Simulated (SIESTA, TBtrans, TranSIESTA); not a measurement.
# 2 layers of Pt in Cu(100), on the host's in-plane sites (relaxed at zero bias, lead layers held): electron transport, part 2 of 3

A study of how the conductance of 2 layers of Pt in Cu(100), on the host's in-plane sites (relaxed at zero bias, lead layers held) changes with the level of theory. The current runs along the third cell vector; the first and last atoms are layers of the leads.

SIESTA 5.4.2, TranSIESTA 5.4.2 and TBtrans 5.4.2; PBE, numerical atomic orbitals (DZP), PseudoDojo norm-conserving files converted to PSML; other levels are named step by step (the session's first sound run).

So far. Step 2 (Relaxation with the leads held): The path lists 9 of the run's 10 geometries; the energy of the last one is missing from the table. From the first geometry to the last the energy changes by -0.138 eV. Step 3 (One principal layer of the lead): SIESTA lists orbital radii in bohr. The longest on the lead's atoms, 6.29 bohr, is 3.33 Å, so two such orbitals overlap up to 6.66 Å; the nearest atoms of layers two apart are 9.28 Å apart.

In doubt: a PseudoDojo file used here is known to give poor structures and forces, which bears on pressures, cells, forces and phonons.

### Step 4. Self-consistent junction, 0 V

This step: PBE, numerical atomic orbitals (DZP), PseudoDojo norm-conserving files converted to PSML; open system by non-equilibrium Green functions (TranSIESTA 5.4.2).

System of this step: 2 layers of Pt in Cu(100), on the host's in-plane sites as built, then relaxed. The cell holds 14 atoms: 12 Cu and 2 Pt. Its edges and angles: a = 2.574 Å, b = 2.574 Å, c = 26.562 Å, α = 90.0°, β = 90.0°, γ = 90.0°. Regions: left electrode layer, 4 atoms (4 Cu); scattering region, 6 atoms (4 Cu and 2 Pt); right electrode layer, 4 atoms (4 Cu). The structure's axis is c.

Now the junction itself. A periodic cycle gives a start, then the density is found from Green functions with open boundaries, summed on a complex contour that starts below the deepest valence shell.

Input file DEV.fdf:

```
SystemLabel DEV
NumberOfAtoms 14
NumberOfSpecies 2
%block ChemicalSpeciesLabel
  1 29 Cu
  2 78 Pt
%endblock ChemicalSpeciesLabel
LatticeConstant 1.0 Ang
%block LatticeVectors
  2.573869 0.000000 0.000000
  0.000000 2.573869 0.000000
  0.000000 0.000000 26.562465
%endblock LatticeVectors
AtomicCoordinatesFormat Ang
%block AtomicCoordinatesAndAtomicSpecies
  0.000000 0.000000 0.910000 1
  1.286934 1.286934 2.730000 1
  0.000000 0.000000 4.550000 1
  1.286934 1.286934 6.370000 1
  -0.000000 -0.000000 8.287843 1
  1.286935 1.286935 10.175096 1
  -0.000000 -0.000000 12.173382 2
  1.286934 1.286934 14.388942 2
  -0.000000 -0.000000 16.387206 1
  1.286934 1.286935 18.274540 1
  0.000000 0.000000 20.192465 1
  1.286934 1.286934 22.012465 1
  0.000000 0.000000 23.832465 1
  1.286934 1.286934 25.652465 1
%endblock AtomicCoordinatesAndAtomicSpecies
XC.Functional GGA
XC.Authors PBE
PAO.BasisSize DZP
PAO.EnergyShift 0.01 Ry
PAO.SplitNorm 0.15
Mesh.Cutoff 300 Ry
ElectronicTemperature 300 K
Spin non-polarized
MaxSCFIterations 200
SCF.MustConverge true
SCF.DM.Tolerance 0.002
SCF.H.Tolerance 0.03 eV
TS.SCF.DM.Tolerance 0.0001
TS.SCF.H.Tolerance 2.205e-04 Ry
SCF.Mixer.Method Pulay
SCF.Mixer.Weight 0.05
SCF.Mixer.History 10
WriteMullikenPop 1
%block kgrid.MonkhorstPack
  10 0 0 0.0
  0 10 0 0.0
  0 0 2 0.0
%endblock kgrid.MonkhorstPack
%block TS.Elecs
  Left
  Right
%endblock TS.Elecs
%block TS.Elec.Left
  HS ELEC.TSHS
  DM-init bulk
  chemical-potential Left
  semi-inf-direction -A3
  electrode-position 1
  bulk true
  Eta 0.0001 eV
  Out-of-core true
  tbt.Out-of-core false
%endblock TS.Elec.Left
%block TS.Elec.Right
  HS ELEC.TSHS
  DM-init bulk
  chemical-potential Right
  semi-inf-direction +A3
  electrode-position end -1
  bulk true
  Eta 0.0001 eV
  Out-of-core true
  tbt.Out-of-core false
%endblock TS.Elec.Right
%block TS.ChemPots
  Left
  Right
%endblock TS.ChemPots
%block TS.ChemPot.Left
  mu V/2
  contour.eq
    begin
      C-Left
      T-Left
    end
%endblock TS.ChemPot.Left
%block TS.Contour.C-Left
  part circle
  from -130.0 eV + V/2 to -10 kT + V/2
  points 40
  method g-legendre
%endblock TS.Contour.C-Left
%block TS.Contour.T-Left
  part tail
  from prev to inf
  points 10
  method g-fermi
%endblock TS.Contour.T-Left
%block TS.ChemPot.Right
  mu -V/2
  contour.eq
    begin
      C-Right
      T-Right
    end
%endblock TS.ChemPot.Right
%block TS.Contour.C-Right
  part circle
  from -130.0 eV - V/2 to -10 kT - V/2
  points 40
  method g-legendre
%endblock TS.Contour.C-Right
%block TS.Contour.T-Right
  part tail
  from prev to inf
  points 10
  method g-fermi
%endblock TS.Contour.T-Right
TS.Elecs.Neglect.Principal true
TS.Contours.Eq.Pole 2.5 eV
%block TS.Contours.nEq
  neq
%endblock TS.Contours.nEq
%block TS.Contour.nEq.neq
  part line
  from -|V|/2 - 5 kT to |V|/2 + 5 kT
  delta 0.02 eV
  method mid-rule
%endblock TS.Contour.nEq.neq
Diag.ParallelOverK true
SaveElectrostaticPotential true
DM.UseSaveDM true
SolutionMethod transiesta
TS.Voltage 0 eV
TS.SCF.dQ.Converge false
TS.Contours.nEq.Eta 0.005 eV
```

Run with:

```sh
OMP_NUM_THREADS=1 mpirun -n 4 siesta DEV.fdf > dzp.scf0.out
```

What it wrote:

```text
[set-up: chosen lines alone; mixer, timer, moment and ruler lines and repeats of a warning are left out throughout]
                           *  WELCOME TO SIESTA  *
reinit: Reading from file DEV.fdf
reinit: System Label: DEV
Semicore shell(s) with  8 electrons included in the valence for Cu
Semicore shell(s) with  8 electrons included in the valence for Pt
# WARNING: This information might be incomplete!
siesta: System type = bulk
initatomlists: Number of atoms, orbitals, and projectors:     14   266   280
redata: Spin configuration                          = none
redata: Mesh Cutoff                                 =   300.0000 Ry
redata: Max. number of SCF Iter                     =      200
Total number of electrons:   264.000000
siesta: k-grid: Number of k-points = 116
Electrode: Left has very few k-points in the semi-infinite direction, at least 20 is recommended.
ts: Voltage                                         =    0.0000 Volts
ts: Electronic temperature                          =  300.000000 K
ts: Solution method                                 =    BTD
ts:           >> Electrodes <<
ts: >> Left
ts:   Semi-infinite direction for electrode         = negative wrt. E3
ts:   Chemical shift                                =    0.000000 eV
ts:   Electronic temperature                        =  300.000000 K
ts:   Bulk H, S in electrode region                 =    T
ts: >> Right
ts:   Semi-infinite direction for electrode         = positive wrt. E3
ts:   Chemical shift                                =    0.000000 eV
ts:   Electronic temperature                        =  300.000000 K
ts:   Bulk H, S in electrode region                 =    T
ts:            >> Residual contour <<
ts:    Number of poles                              =   16
ts:          >> Equilibrium contour <<
 Left principal cell is perfect!
 Right principal cell is perfect!
Attempting to read DM, EDM from TSDE file... Failed...
Attempting to read DM from file... Failed...
transiesta: Initialization run using siesta
InitMesh: MESH = 30 x 30 x 288 = 259200
InitMesh: Mesh cutoff (required, used) =   300.000   324.900 Ry
[...]
iscf     Eharris(eV)        E_KS(eV)     FreeEng(eV)     dDmax    Ef(eV) dHmax(eV)
   scf:    1   -67628.908958   -68556.231661   -68556.261719  2.608120  3.426530240.997400
   scf:    2   -40934.738609   -60394.763427   -60394.790745  1.915387  9.920513**********
   scf:    3   -71313.216436   -68562.745567   -68562.777998  2.270811  3.164120308.315164
   scf:    4   -68541.807185   -68870.605714   -68870.626936  0.355667  1.691512105.147246
   scf:    5   -68861.261184   -68938.279715   -68938.305918  0.383583  1.094931 92.329083
[... further lines left out ...]
ts-scf:  198   -45526.980517   -55985.780485   -55985.780485 47.861965 -2.034191**********
ts-q:   133.948    75.651     0.328    75.651   -35.901 -0.140E+02
ts-scf:  199   -81894.201791   -69259.067019   -69259.067019 43.934855 -2.034191**********
ts-q:   137.866    75.651     0.212    75.651   -44.724 -0.190E+02
ts-scf:  200   -58015.495330   -64548.132148   -64548.132148 20.950930 -2.034191**********
SCF_NOT_CONV: SCF did not converge in maximum number of steps (required).
[...]
Stopping Program from Node:    0
```

It took 19 min on 4 MPI ranks of Arm Neoverse V2, shared host; peak memory 0.87 GiB.

The run stopped without converging, so none of its numbers is a property of the system.

The cycle did not converge within its cap.

### Step 5. Self-consistent junction, 0 V, case periodic cell

This step: PBE, numerical atomic orbitals (DZP), PseudoDojo norm-conserving files converted to PSML; periodic run of the junction (SIESTA 5.4.2).

Changed here: periodic cell. A periodic run needs no contour and no self-energies in its cycle; at zero bias it agrees with the open one where the leads screen well.

DEV.fdf: that of step 4 with these lines changed.

```diff
@@ -40,6 +40,4 @@
 SCF.MustConverge true
-SCF.DM.Tolerance 0.002
-SCF.H.Tolerance 0.03 eV
-TS.SCF.DM.Tolerance 0.0001
-TS.SCF.H.Tolerance 2.205e-04 Ry
+SCF.DM.Tolerance 0.0001
+SCF.H.Tolerance 0.001 eV
 SCF.Mixer.Method Pulay
@@ -137,5 +135,3 @@
 DM.UseSaveDM true
-SolutionMethod transiesta
-TS.Voltage 0 eV
-TS.SCF.dQ.Converge false
-TS.Contours.nEq.Eta 0.005 eV
+SolutionMethod diagon
+TS.HS.Save true
```

Run with:

```sh
OMP_NUM_THREADS=1 mpirun -n 4 siesta DEV.fdf > periodic.scf0.out
```

What it wrote:

```text
[...]
initatomlists: Number of atoms, orbitals, and projectors:     14   266   280
siesta: k-grid: Number of k-points = 116
Attempting to read DM from file... Failed...
InitMesh: MESH = 30 x 30 x 288 = 259200
[...]
iscf     Eharris(eV)        E_KS(eV)     FreeEng(eV)     dDmax    Ef(eV) dHmax(eV)
[...]
scf:   28   -69004.838126   -69004.838120   -69004.857707  0.000047 -1.247318  0.001662
   scf:   29   -69004.838128   -69004.838124   -69004.857708  0.000054 -1.247461  0.001712
   scf:   30   -69004.838132   -69004.838128   -69004.857708  0.000043 -1.247437  0.001258
   scf:   31   -69004.838133   -69004.838130   -69004.857708  0.000033 -1.247457  0.000948
[...]
SCF Convergence by DM+H criterion
max |DM_out - DM_in|         :     0.0000331786
max |H_out - H_in|      (eV) :     0.0009481849
SCF cycle converged after 31 iterations
siesta:         Total =  -69004.838130
siesta:         Fermi =      -1.247457
Job completed
```

It took 85 s on 4 MPI ranks; peak memory 0.87 GiB.

Counted from each run's Fermi level, the end layer's on-site energies lie 0.063 eV from those of the bulk electrode, a step that scatters a little.

### Step 6. Transmission at zero bias

This step: PBE, numerical atomic orbitals (DZP), PseudoDojo norm-conserving files converted to PSML; Hamiltonian of the periodic cell between leads' self-energies (TBtrans 5.4.2).

With the Hamiltonian fixed, the transmission follows on an energy grid along the real axis; no further self-consistency is needed.

Input file TBT.fdf:

```
TS.Voltage 0 eV
TBT.HS DEV.TSHS
%block TBT.k
  20 0 0 0.0
  0 20 0 0.0
  0 0 1 0.0
%endblock TBT.k
%block TBT.Contour.line
  from -0.62 eV to 0.62 eV
  delta 0.04 eV
  method mid-rule
%endblock TBT.Contour.line
TBT.T.Bulk true
TBT.DOS.Gf true
TBT.T.Eig 0
TBT.Elecs.Eta 0.0001 eV
%include DEV.fdf
```

Run with:

```sh
OMP_NUM_THREADS=1 mpirun -n 4 tbtrans TBT.fdf > periodic.tbt0.out
```

What it wrote:

```text
[set-up: chosen lines alone; mixer, timer, moment and ruler lines and repeats of a warning are left out throughout]
                           *  WELCOME TO TBtrans  *
reinit: Reading from file TBT.fdf
reinit: System Label: DEV
tbt: Number of transport k-points = 202
tbt: Electronic temperature (reference)             =  300.0000 K
tbt: No applied bias
tbt:           >> Electrodes <<
tbt: >> Left
tbt:   Chemical shift                               =    0.000000 eV
tbt:   Electronic temperature                       =  300.000000 K
tbt:   Electrode self-energy imaginary Eta          =  0.1000E-03 eV
tbt: >> Right
tbt:   Chemical shift                               =    0.000000 eV
tbt:   Electronic temperature                       =  300.000000 K
tbt:   Electrode self-energy imaginary Eta          =  0.1000E-03 eV
ts:              >> TBtrans contour <<
 Left principal cell is perfect!
 Right principal cell is perfect!
Region (6): [A]-device
  [ 5 -- 10 ]
  [ 1 -- 4 ]
  [ 5 -- 8 ]
  [ 11 -- 14 ]
  [ 7 -- 10 ]
Region (3): [TRI] device region
tbt: [memory] sum of electrode and sparse: 5.135 MB
tbt: Estimated file size of DEV.TBT.nc: 6.436 MB
[...]
Currents (ensure entire Fermi function window):
Left -> Right, V [V] / I [A]:  0.00000     V /  0.00000     A
Left -> Right, V [V] / P [W]:  0.00000     V /  0.00000     W
```

It took 75 s on 4 MPI ranks; peak memory 0.18 GiB.

This step gave:

* transmission at the Fermi level: 0.6145
* open channels of the lead: 0.8922
* conductance: 0.6143 G₀
* conductance per area: 7.18e14 S/m²

One spin. The transmission by energy, zero at the Fermi level:

```tsv
energy (eV)	transmission
-0.600	0.452
-0.560	0.472
-0.520	0.469
-0.480	0.483
-0.440	0.493
-0.400	0.516
-0.360	0.518
-0.320	0.562
-0.280	0.598
-0.240	0.582
-0.200	0.585
-0.160	0.594
-0.120	0.581
-0.080	0.608
-0.040	0.616
0.000	0.614
0.040	0.618
0.080	0.616
0.120	0.607
0.160	0.610
0.200	0.610
0.240	0.612
0.280	0.608
0.320	0.603
0.360	0.597
0.400	0.592
0.440	0.588
0.480	0.589
0.520	0.620
0.560	0.611
0.600	0.621
```

At the mean Fermi level; k in fractions of b1, b2. Transmission by k, the first 40 of 202 rows:

```tsv
k1	k2	weight	t
-0.45	0	0.005	0.9629
-0.4	0	0.005	2.74e-4
-0.35	0	0.005	0.8826
-0.3	0	0.005	0.9497
-0.25	0	0.005	0.9551
-0.2	0	0.005	0.9241
-0.15	0	0.005	0.8068
-0.1	0	0.005	0.575
-0.05	0	0.005	0.5235
0	0	0.0025	0.8749
0.5	0	0.0025	4.76e-10
-0.45	0.05	0.005	0.9784
-0.4	0.05	0.005	0.994
-0.35	0.05	0.005	0.9073
-0.3	0.05	0.005	0.9142
-0.25	0.05	0.005	0.8993
-0.2	0.05	0.005	0.8712
-0.15	0.05	0.005	0.834
-0.1	0.05	0.005	0.0691
-0.05	0.05	0.005	0.2605
0	0.05	0.005	0.5235
0.05	0.05	0.005	0.2605
0.1	0.05	0.005	0.0691
0.15	0.05	0.005	0.834
0.2	0.05	0.005	0.8712
0.25	0.05	0.005	0.8993
0.3	0.05	0.005	0.9142
0.35	0.05	0.005	0.9073
0.4	0.05	0.005	0.994
0.45	0.05	0.005	0.9784
0.5	0.05	0.005	1.45e-11
-0.45	0.1	0.005	0.2115
-0.4	0.1	0.005	0.8976
-0.35	0.1	0.005	0.9989
-0.3	0.1	0.005	0.9824
-0.25	0.1	0.005	0.9717
-0.2	0.1	0.005	0.9698
-0.15	0.1	0.005	0.971
-0.1	0.1	0.005	0.9885
-0.05	0.1	0.005	0.0691
```

Mulliken DOS an atom, one spin over height of the atomic layer and energy from the Fermi level.

Ten even steps from '_' (0.085 states/eV) to '@' (0.727 states/eV), each cell a mean:
```
::__....__::
--__::::__--
::__::::__::
::__....__::
..__....__..
..__....__..
..__....__..
..__....__..
..__....__..
..__::::__..
::__----__::
::__::::__::
::__====__::
::..%%%%..::
::__****__::
--..****..--
::..****..::
--..@@@@..--
++..####..++
==..####..==
--::@@@@::--
--::@@@@::--
```
Columns: height of the atomic layer (Å) from 8.29 to 18.3 (not evenly spaced); rows upwards: energy from the Fermi level (eV) from -0.6 to 0.6.

One spin. Table of open channels of the lead by energy, zero at the Fermi level:

```tsv
energy (eV)	open channels of the lead
-0.600	0.832
-0.560	0.852
-0.480	0.862
-0.440	0.862
-0.360	0.882
-0.320	0.882
-0.240	0.882
-0.200	0.852
-0.160	0.852
-0.080	0.892
-0.040	0.912
0.000	0.892
0.040	0.892
0.080	0.892
0.160	0.912
0.200	0.912
0.240	0.912
0.320	0.952
0.360	0.952
0.440	0.952
0.480	0.952
0.560	0.972
0.600	0.972
```

One spin; device region. The density of states, device by energy, zero at the Fermi level; read off at these points:

energy (eV), density of states, device (states/eV) and a bar from the least value:
```
   -0.600       2.37 ######################
   -0.560       2.90 ##############################
   -0.480       2.06 #################
   -0.440       2.71 ###########################
   -0.360       2.43 #######################
   -0.320       2.00 ################
   -0.240       2.17 ###################
   -0.200       1.75 ############
   -0.160       1.85 ##############
   -0.120       2.14 ##################
   -0.080       1.39 #######
   -0.040       1.27 #####
    0.000       1.18 ####
    0.040       1.42 #######
    0.080       1.23 ####
    0.160       1.00 #
    0.200       1.00 #
    0.240       0.94 
    0.320       0.94 
    0.360       0.94 
    0.440       1.02 #
    0.480       1.19 ####
    0.560       1.08 ##
    0.600       1.01 #
```

The conductance is 0.614 G0. By hand: With G0 = 2e²/h = 77.48 µS, G = 0.614 × 77.48 µS = 47.6 µS, a resistance of 21.0 kΩ a cell. Per area that is a resistance of 0.00139 Ω µm², or 0.439 fΩ m² once the contact resistance of the lead's 0.8969 channels (thermal mean) is taken off.

### Step 7. The junction at zero bias, case basis SZP, periodic cell

This step: PBE, numerical atomic orbitals (SZP), PseudoDojo norm-conserving files converted to PSML; periodic run of the junction (SIESTA 5.4.2).

Changed here: basis SZP, periodic cell. A smaller basis is cheaper as a rule and a larger one more complete; the conductance shows what that is worth. The electrode was run again at this level first.

DEV.fdf: that of step 5 with these lines changed.

```diff
@@ -32,3 +32,3 @@
 XC.Authors PBE
-PAO.BasisSize DZP
+PAO.BasisSize SZP
 PAO.EnergyShift 0.01 Ry
```

Run with:

```sh
OMP_NUM_THREADS=1 mpirun -n 4 siesta DEV.fdf > szp.scf0.out
```

What it wrote:

```text
[...]
initatomlists: Number of atoms, orbitals, and projectors:     14   182   280
siesta: k-grid: Number of k-points = 116
Attempting to read DM from file... Failed...
InitMesh: MESH = 30 x 30 x 288 = 259200
[...]
iscf     Eharris(eV)        E_KS(eV)     FreeEng(eV)     dDmax    Ef(eV) dHmax(eV)
[...]
scf:   26   -69000.620969   -69000.620970   -69000.637751  0.000040 -1.353234  0.001631
   scf:   27   -69000.620973   -69000.620971   -69000.637751  0.000028 -1.353307  0.001674
   scf:   28   -69000.620977   -69000.620974   -69000.637751  0.000029 -1.353333  0.001076
   scf:   29   -69000.620978   -69000.620976   -69000.637751  0.000021 -1.353333  0.000805
[...]
SCF Convergence by DM+H criterion
max |DM_out - DM_in|         :     0.0000207617
max |H_out - H_in|      (eV) :     0.0008052966
SCF cycle converged after 29 iterations
siesta:         Total =  -69000.620976
siesta:         Fermi =      -1.353333
Job completed
```

Elapsed: 38 s, on 4 MPI ranks; peak memory 0.79 GiB.

Counted from each run's Fermi level, the end layer's on-site energies lie 0.072 eV from those of the bulk electrode, a step that scatters a little.

### Step 8. T(E) at 0 V

This step: PBE, numerical atomic orbitals (SZP), PseudoDojo norm-conserving files converted to PSML; Hamiltonian of the periodic cell between leads' self-energies (TBtrans 5.4.2).

TBT.fdf is that of step 6.

Run with:

```sh
OMP_NUM_THREADS=1 mpirun -n 4 tbtrans TBT.fdf > szp.tbt0.out
```

What it wrote:

```text
[set-up: chosen lines alone; mixer, timer, moment and ruler lines and repeats of a warning are left out throughout]
                           *  WELCOME TO TBtrans  *
reinit: Reading from file TBT.fdf
reinit: System Label: DEV
tbt: Number of transport k-points = 202
tbt: Electronic temperature (reference)             =  300.0000 K
tbt: No applied bias
tbt:           >> Electrodes <<
tbt: >> Left
tbt:   Chemical shift                               =    0.000000 eV
tbt:   Electronic temperature                       =  300.000000 K
[...]
tbt:   Chemical shift                               =    0.000000 eV
tbt:   Electronic temperature                       =  300.000000 K
tbt:   Electrode self-energy imaginary Eta          =  0.1000E-03 eV
ts:              >> TBtrans contour <<
 Left principal cell is perfect!
 Right principal cell is perfect!
Region (6): [A]-device
  [ 5 -- 10 ]
  [ 1 -- 4 ]
  [ 5 -- 8 ]
  [ 11 -- 14 ]
  [ 7 -- 10 ]
Region (3): [TRI] device region
tbt: [memory] sum of electrode and sparse: 3.213 MB
tbt: Estimated file size of DEV.TBT.nc: 4.429 MB
[...]
Currents (ensure entire Fermi function window):
Left -> Right, V [V] / I [A]:  0.00000     V /  0.00000     A
Left -> Right, V [V] / P [W]:  0.00000     V /  0.00000     W
```

Wall time 28 s (4 MPI ranks); peak memory 0.21 GiB.

One spin. The transmission by energy, zero at the Fermi level:

```tsv
energy (eV)	transmission
-0.600	0.382
-0.560	0.367
-0.520	0.389
-0.480	0.394
-0.440	0.422
-0.400	0.424
-0.360	0.428
-0.320	0.492
-0.280	0.532
-0.240	0.527
-0.200	0.526
-0.160	0.535
-0.120	0.522
-0.080	0.538
-0.040	0.543
0.000	0.541
0.040	0.543
0.080	0.556
0.120	0.548
0.160	0.549
0.200	0.568
0.240	0.549
0.280	0.531
0.320	0.520
0.360	0.518
0.400	0.496
0.440	0.488
0.480	0.487
0.520	0.493
0.560	0.506
0.600	0.515
```

The conductance is 0.543 G0, 12 % under that of the case periodic cell. The layers next to the electrodes carry up to 3.5 times the density of states of their neighbours, as a mean over the energy window, which a clean join to the bulk electrodes would not give, so these densities of states aren't the junction's own. In two junctions of this kind that were run again with their own Hamiltonian in the electrode layers, the excess vanished and the conductance moved by 4 and 5 % (one of them with a smaller broadening too); single k-points can move more. Per area that is a resistance of 0.00158 Ω µm², or 0.633 fΩ m² once the contact resistance of the lead's 0.9071 channels (thermal mean) is taken off.

(Continued in part 3 of 3.)

[Logs are printed without paths, hosts, clocks, repeated set-up lines and the standing remarks that a program may print on its own settings, such as how far it seeks lower states.]

[Hosts, paths, dates, database ids (printed as entryN), source tags and the programs' standing remarks are cut or masked in the printed files.]

[The hand estimate by Mott's formula is printed only where it lies within 25 % of the full integral.]
